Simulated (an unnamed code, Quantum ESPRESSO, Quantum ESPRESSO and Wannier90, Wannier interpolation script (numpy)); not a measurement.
# free-standing square Co monolayer, spacing 2.5 A: intrinsic Hall effects

Aim: the intrinsic anomalous Hall and Nernst conductivities of free-standing square Co monolayer, spacing 2.5 A, and how far they are converged.

Method: PBE, plane waves, spinors with spin–orbit coupling; Wannier interpolation, in Quantum ESPRESSO and Wannier90.

## (1) The structure

The cell holds 1 atom: 1 Co. Cell: a = 2.500 Å, b = 2.500 Å, c = 14.000 Å, α = 90.0°, β = 90.0°, γ = 90.0°. model lattice. Vacuum lies along c.

 

## (2) Self-consistent run

Without spin–orbit coupling the anomalous Hall conductivity of a collinear magnet vanishes, so the run uses two-component states. It also sets the energy scale for the windows of the Wannier step. With the coupling on, the direction of the moments lowers the symmetry and decides which components may be finite.

Starting order: parallel moments, majority spin along (0.00, 0.00, 1.00).

Contents of scf.in:

```
&control
  calculation = 'scf', prefix = 'w', outdir = './tmp', pseudo_dir = './pseudo'
/
&system
  ibrav = 0, nat = 1, ntyp = 1
  ecutwfc = 98
  occupations = 'smearing', smearing = 'fd', degauss = 0.003675
  nbnd = 29
  noncolin = .true., lspinorb = .true.
  starting_magnetization(1) = 0.176, angle1(1) = 0.0000, angle2(1) = 0.0000
/
&electrons
  conv_thr = 1e-09, mixing_beta = 0.7, mixing_mode = 'plain', electron_maxstep = 100
/
CELL_PARAMETERS angstrom
 2.50000000 0.00000000 0.00000000
 0.00000000 2.50000000 0.00000000
 0.00000000 0.00000000 14.00000000
ATOMIC_SPECIES
 Co 1.0 Co.upf
ATOMIC_POSITIONS crystal
 Co 0.00000000 0.00000000 0.50000000
K_POINTS automatic
 8 8 1 0 0 0
```

Launch:

```
$ OMP_NUM_THREADS=1 mpirun -n 2 pw.x -nk 2 -in scf.in > scf.out
```

The log of the run:

```text
[excerpt: banner, timings and solver notes left out]
Program PWSCF v.7.5 starts
     bravais-lattice index     =            0
     lattice parameter (alat)  =       4.7243  a.u.
     unit-cell volume          =     590.4793 (a.u.)^3
     number of atoms/cell      =            1
     number of atomic types    =            1
     number of electrons       =        17.00
     number of Kohn-Sham states=           29
     kinetic-energy cutoff     =      98.0000  Ry
     charge density cutoff     =     392.0000  Ry
     scf convergence threshold =      1.0E-09
     mixing beta               =       0.7000
     number of iterations used =            8  plain     mixing
     Exchange-correlation= PBE
                           (   1   4   3   4   0   0   0)
     Noncollinear calculation with spin-orbit
     celldm(1)=   4.724315  celldm(2)=   0.000000  celldm(3)=   0.000000
     celldm(4)=   0.000000  celldm(5)=   0.000000  celldm(6)=   0.000000
     crystal axes: (cart. coord. in units of alat)
               a(1) = (   1.000000   0.000000   0.000000 )
               a(2) = (   0.000000   1.000000   0.000000 )
               a(3) = (   0.000000   0.000000   5.600000 )
     reciprocal axes: (cart. coord. in units 2 pi/alat)
               b(1) = (  1.000000  0.000000  0.000000 )
               b(2) = (  0.000000  1.000000  0.000000 )
               b(3) = (  0.000000  0.000000  0.178571 )
     PseudoPot. # 1 for Co read from file:
     ./pseudo/Co.upf
     Pseudo is Norm-conserving + core correction, Zval = 17.0
     Generated using ONCVPSP code by D. R. Hamann
     atomic species   valence    mass     pseudopotential
     Co               17.00     1.00000     Co( 1.00)
     16 Sym. Ops., with inversion, found
   Cartesian axes
     site n.     atom                  positions (alat units)
         1        Co     tau(   1) = (   0.0000000   0.0000000   2.8000000  )
     number of k points=    15  Fermi-Dirac smearing, width (Ry)=  0.0037
                       cart. coord. in units 2pi/alat
        k(    1) = (   0.0000000   0.0000000   0.0000000), wk =   0.0156250
        k(    2) = (   0.0000000   0.1250000   0.0000000), wk =   0.0625000
        k(    3) = (   0.0000000   0.2500000   0.0000000), wk =   0.0625000
        k(    4) = (   0.0000000   0.3750000   0.0000000), wk =   0.0625000
        k(    5) = (   0.0000000  -0.5000000   0.0000000), wk =   0.0312500
        k(    6) = (   0.1250000   0.1250000   0.0000000), wk =   0.0625000
        k(    7) = (   0.1250000   0.2500000   0.0000000), wk =   0.1250000
        k(    8) = (   0.1250000   0.3750000   0.0000000), wk =   0.1250000
[... cut ...]
          k = 0.2500-0.5000 0.0000 (  9676 PWs)   bands (ev):
   -97.6419 -95.5032 -61.8204 -61.5063 -60.3419 -59.0186 -58.5194 -58.1329
    -4.8725  -4.4806  -4.1036  -3.7581  -3.2442  -2.8014  -2.6601  -1.9555
    -1.7612  -1.0843   1.7975   2.1873   2.7647   3.5159   6.4349   6.9021
     8.2281   8.2547   9.8410   9.9465  10.0462
          k = 0.3750 0.3750 0.0000 (  9648 PWs)   bands (ev):
   -97.6386 -95.4997 -61.8313 -61.5056 -60.3573 -59.0289 -58.5177 -58.1507
    -5.2181  -4.2602  -4.1144  -3.9231  -3.2099  -2.6911  -2.3869  -2.1774
    -1.0853  -0.9656   1.1705   1.6209   6.2797   6.4817   6.5760   6.8322
     9.1646   9.1753   9.7064  10.2769  10.5334
          k = 0.3750-0.5000 0.0000 (  9640 PWs)   bands (ev):
   -97.6362 -95.4971 -61.8400 -61.5052 -60.3675 -59.0378 -58.5164 -58.1616
    -5.3758  -4.3385  -4.1229  -3.8660  -3.3393  -2.4731  -2.3770  -2.1873
    -1.0256  -0.6111   3.6812   3.8955   3.9511   4.3143   8.4253   8.9557
     9.8065   9.8571  10.6959  11.0823  11.2361
          k =-0.5000-0.5000 0.0000 (  9660 PWs)   bands (ev):
   -97.6338 -95.4946 -61.8484 -61.5048 -60.3778 -59.0463 -58.5152 -58.1729
    -5.5566  -4.3069  -4.2356  -3.8036  -3.5257  -2.3969  -2.3419  -1.9701
    -0.9370  -0.0725   4.8596   4.9806   5.0024   5.1209   8.9247   9.4334
     9.8710   9.8908  10.2169  10.9645  11.6273
     the Fermi energy is    -1.6597 ev
!    total energy              =    -305.88673441 Ry
     estimated scf accuracy    <          1.7E-10 Ry
     smearing contrib. (-TS)   =      -0.00105009 Ry
     internal energy E=F+TS    =    -305.88568431 Ry
     The total energy is F=E-TS. E is the sum of the following terms:
     one-electron contribution =    -739.14497254 Ry
     hartree contribution      =     368.98863738 Ry
     xc contribution           =     -55.87542695 Ry
     ewald contribution        =     120.14607780 Ry
     total magnetization       =    -0.00    -0.00     2.13 Bohr mag/cell
     absolute magnetization    =     2.28 Bohr mag/cell
     convergence has been achieved in  11 iterations
     XML data file, charge density, pseudopotentials, collected wavefunctions
     Called by init_run:
     Called by electrons:
     Called by c_bands:
     Called by *egterg:
     Called by h_psi:
                                        0.00s GPU  (     368 calls)
     General routines
     Parallel routines
=------------------------------------------------------------------------------=
   JOB DONE.
=------------------------------------------------------------------------------=
=------------------------------------------------------------------------------=
   JOB DONE.
=------------------------------------------------------------------------------=
```

It took 77 s on 2 MPI ranks of Arm Neoverse V1, shared host; 2.6 min of CPU time.

This step gave:

```
Fermi energy           : -1.660 eV
magnetization          : 0, 0, 2.13 μB
absolute magnetization : 2.28 μB
```

Spin moment in the sphere by atom:

```tsv
atom	x (μB)	y (μB)	z (μB)	size
Co1	0.00	0.00	2.16	2.16
```

The run ends ferromagnetic, in the typed pattern.

## (3) Reference path

A path that lies mostly off the mesh serves as the test of the interpolation.

Contents of bands.in:

```
&control
  calculation = 'bands', prefix = 'w', outdir = './tmp', pseudo_dir = './pseudo', verbosity = 'low'
/
&system
  ibrav = 0, nat = 1, ntyp = 1
  ecutwfc = 98
  occupations = 'smearing', smearing = 'fd', degauss = 0.003675
  nbnd = 29
  noncolin = .true., lspinorb = .true.
  starting_magnetization(1) = 0.176, angle1(1) = 0.0000, angle2(1) = 0.0000
/
&electrons
  conv_thr = 1e-09, mixing_beta = 0.7, mixing_mode = 'plain', electron_maxstep = 100, diago_full_acc = .true.
/
CELL_PARAMETERS angstrom
 2.50000000 0.00000000 0.00000000
 0.00000000 2.50000000 0.00000000
 0.00000000 0.00000000 14.00000000
ATOMIC_SPECIES
 Co 1.0 Co.upf
ATOMIC_POSITIONS crystal
 Co 0.00000000 0.00000000 0.50000000
K_POINTS crystal_b
4
 0.00000000 0.00000000 0.00000000 10
 0.00000000 0.50000000 0.00000000 10
 0.50000000 0.50000000 0.00000000 10
 0.00000000 0.00000000 0.00000000 10
```

Launch:

```
$ OMP_NUM_THREADS=1 mpirun -n 2 pw.x -nk 2 -in bands.in > bands.out
```

The log of the run:

```text
[excerpt: banner, timings and solver notes left out]
[banner, memory and clock lines left out]
     bravais-lattice index     =            0
     lattice parameter (alat)  =       4.7243  a.u.
     unit-cell volume          =     590.4793 (a.u.)^3
     number of atoms/cell      =            1
     number of atomic types    =            1
     number of electrons       =        17.00
     number of Kohn-Sham states=           29
     kinetic-energy cutoff     =      98.0000  Ry
     charge density cutoff     =     392.0000  Ry
     Exchange-correlation= PBE
[...]
-2.1214  -1.4245  -1.1569  -0.7133  -0.4082  -0.2732   2.7101   2.7278
     3.7325   3.8323   4.2539   4.3192   7.2131
          k = 0.0000 0.0000 0.0000 (  9763 PWs)   bands (ev):
   -97.6667 -95.5296 -61.7290 -61.5116 -60.2339 -58.9225 -58.5324 -58.0162
    -6.7585  -6.4464  -5.0134  -4.4964  -3.5147  -3.3053  -3.2090  -3.0569
    -2.1581  -1.1705  -1.0901  -0.9089  -0.8011  -0.2247   2.5951   2.6111
     3.6028   3.7060   4.1389   4.2071   7.0837
     XML data file, pseudopotentials, collected wavefunctions
                                        0.00s GPU  (     869 calls)
                                        0.00s GPU  (     869 calls)
```

Run time: 97 s. Hardware: 2 MPI ranks; 3.2 min of CPU time.

## (4) Non-self-consistent run

This interface needs every point of a uniform mesh, without symmetry, and many empty states for the outer window.

Contents of nscf.in:

```
&control
  calculation = 'nscf', prefix = 'w', outdir = './tmp', pseudo_dir = './pseudo', verbosity = 'low'
/
&system
  ibrav = 0, nat = 1, ntyp = 1
  ecutwfc = 98
  occupations = 'smearing', smearing = 'fd', degauss = 0.003675
  nbnd = 89
  noncolin = .true., lspinorb = .true.
  starting_magnetization(1) = 0.176, angle1(1) = 0.0000, angle2(1) = 0.0000
  nosym = .true., noinv = .true.
/
&electrons
  conv_thr = 1e-09, mixing_beta = 0.7, mixing_mode = 'plain', electron_maxstep = 100, diago_full_acc = .true.
/
CELL_PARAMETERS angstrom
 2.50000000 0.00000000 0.00000000
 0.00000000 2.50000000 0.00000000
 0.00000000 0.00000000 14.00000000
ATOMIC_SPECIES
 Co 1.0 Co.upf
ATOMIC_POSITIONS crystal
 Co 0.00000000 0.00000000 0.50000000
K_POINTS crystal
36
 0.0000000000 0.0000000000 0.0000000000 0.02777778
 0.0000000000 0.1666666667 0.0000000000 0.02777778
 0.0000000000 0.3333333333 0.0000000000 0.02777778
 ... (the rest of the uniform mesh)
```

Launch:

```
$ OMP_NUM_THREADS=1 mpirun -n 2 pw.x -nk 2 -in nscf.in > nscf.out
```

The log of the run:

```text
[excerpt: banner, timings and solver notes left out]
[banner, memory and clock lines left out]
     bravais-lattice index     =            0
     lattice parameter (alat)  =       4.7243  a.u.
     unit-cell volume          =     590.4793 (a.u.)^3
     number of atoms/cell      =            1
     number of atomic types    =            1
     number of electrons       =        17.00
     number of Kohn-Sham states=           89
     kinetic-energy cutoff     =      98.0000  Ry
     charge density cutoff     =     392.0000  Ry
     Exchange-correlation= PBE
[...]
The potential is recalculated from file :
     ./tmp/w.save/charge-density
     Starting wfcs are   20 randomized atomic wfcs +   69 random wfcs
     Band Structure Calculation
MPI_ABORT was invoked on rank 1 in communicator MPI_COMM_WORLD
  Errorcode: 342
NOTE: invoking MPI_ABORT causes Open MPI to kill all MPI processes.
You may or may not see output from other processes, depending on
exactly when Open MPI kills them.
"abort". This may have caused other processes in the application to be
terminated by signals sent by prterun (as reported here).
"abort". This may have caused other processes in the application to be
terminated by signals sent by prterun (as reported here).
```

Run time: 1.7 min. Hardware: 2 MPI ranks.

The run ended with an error.

## (5) Outcome

- Hall conductivities: none obtained

What this shows: No Hall value is taken from this chain: it ended before the sums over the zone.

[Logs and program files are shortened in this print: banners, set-up blocks, solver, clock and traceback lines can be left out without a mark of their own.]

[Logs are printed without paths, hosts, clocks, repeated set-up lines and the standing remarks that a program may print on its own settings, such as how far it seeks lower states.]

[Hosts, paths, dates, database ids (printed as entryN), source tags and the programs' standing remarks are cut or masked in the printed files.]

[Where a cell is said to come from a database of computed structures, the database is the Materials Project.]

[Lattice constants of own cells that a recipe calls measured were typed without a cited source.]
